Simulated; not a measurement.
# 1T-VSe2 monolayer: dipole of the cell against applied field, fitted and tested on a withheld row

System: 1T-VSe2 monolayer, 2 Se and 1 V in the cell. Cell as run: a = 3.401, b = 3.401, c = 21.076 Å, angles 90.0, 90.0, 120.0°, 3 atoms. From the study “1T-VSe2 monolayer in a perpendicular field”.

Method: plane-wave DFT, r2SCAN-D4, built-in PAW; response to a field along the normal, atoms held. The program's warnings: stability check not made and xc potential rough in thin density. There is no gap over 0.03 eV, with or without the field. For an open d or f shell that can be the fault of a semilocal functional without a Hubbard term. Spin-orbit coupling is left out.

Computed values, one withheld:

```csv
applied field (V/Å),dipole of the cell (e·Å)
-0.2,-0.0581
-0.1,-0.0291
0,0.0000
0.1,?
0.2,0.0581
0.35,0.1017
```

Q: What dipole of the cell should the row at applied field = 0.1 V/Å hold? Fit a suitable law to the other rows.

**Law.** In a weak field the induced dipole is proportional to the field, so the points should lie on a straight line whose intercept is the permanent dipole. In symbols, p = c0 + c1 F, with dipole of the cell in e·Å.

**Fit.** Least squares on 5 rows: the means are 0.05 for F and 0.01452 for the value; the sums about the means are Sxx = 0.2 and Sxy = 0.058115. So c1 = Sxy/Sxx = 0.290575 and c0 = 0.01452 − c1 × 0.05 = -8.7500e-6.

```csv
applied field (V/Å),computed,fit,computed − fit
-0.2,-0.0581,-0.05812,0.00002
-0.1,-0.0291,-0.02907,-0.00003
0,0.0000,-0.00001,0.00001
0.2,0.0581,0.05811,-0.00001
0.35,0.1017,0.10169,0.00001
```

The slope, 0.291 e Å²/V, is the response of the cell; times 14.40 eV Å it is a polarisability volume α of 4.18 Å³. Over the cell's area of 10.02 Å², 4πα/A = 5.25 Å, which in a slab model is d (1 − 1/ε).

**Prediction.** At applied field = 0.1 V/Å the law predicts 0.02905 e·Å. The computed value is 0.0291 e·Å, within one unit of its last digit of the prediction. The row lies between fitted rows, so this is an interpolation. The miss is of the size of the rounding of the printed values.

Wall times in the study that this comes from, which may hold more runs than are used here (r2SCAN-D4, spin-polarised, VSe2, 3 atoms, k-mesh 18×18×1, cutoff 500 eV), all on 4 threads of Intel Xeon Platinum 8488C (Sapphire Rapids), shared host:

| run | runs | wall time |
| --- | --- | --- |
| SCF, bands and DOS | 2 | 43 to 44 s each |
| SCF and bands | 4 | 35 to 39 s each |

[Logs are printed without paths, hosts, clocks, repeated set-up lines and the standing remarks that a program may print on its own settings, such as how far it seeks lower states.]

[Hosts, paths, dates, database ids (printed as entryN), source tags and the programs' standing remarks are cut or masked in the printed files.]

[Maps of the electrostatic potential energy from the program leave out the sawtooth potential of an applied field or a dipole correction, so their vacuum need not be flat; planar profiles and work functions include it.]
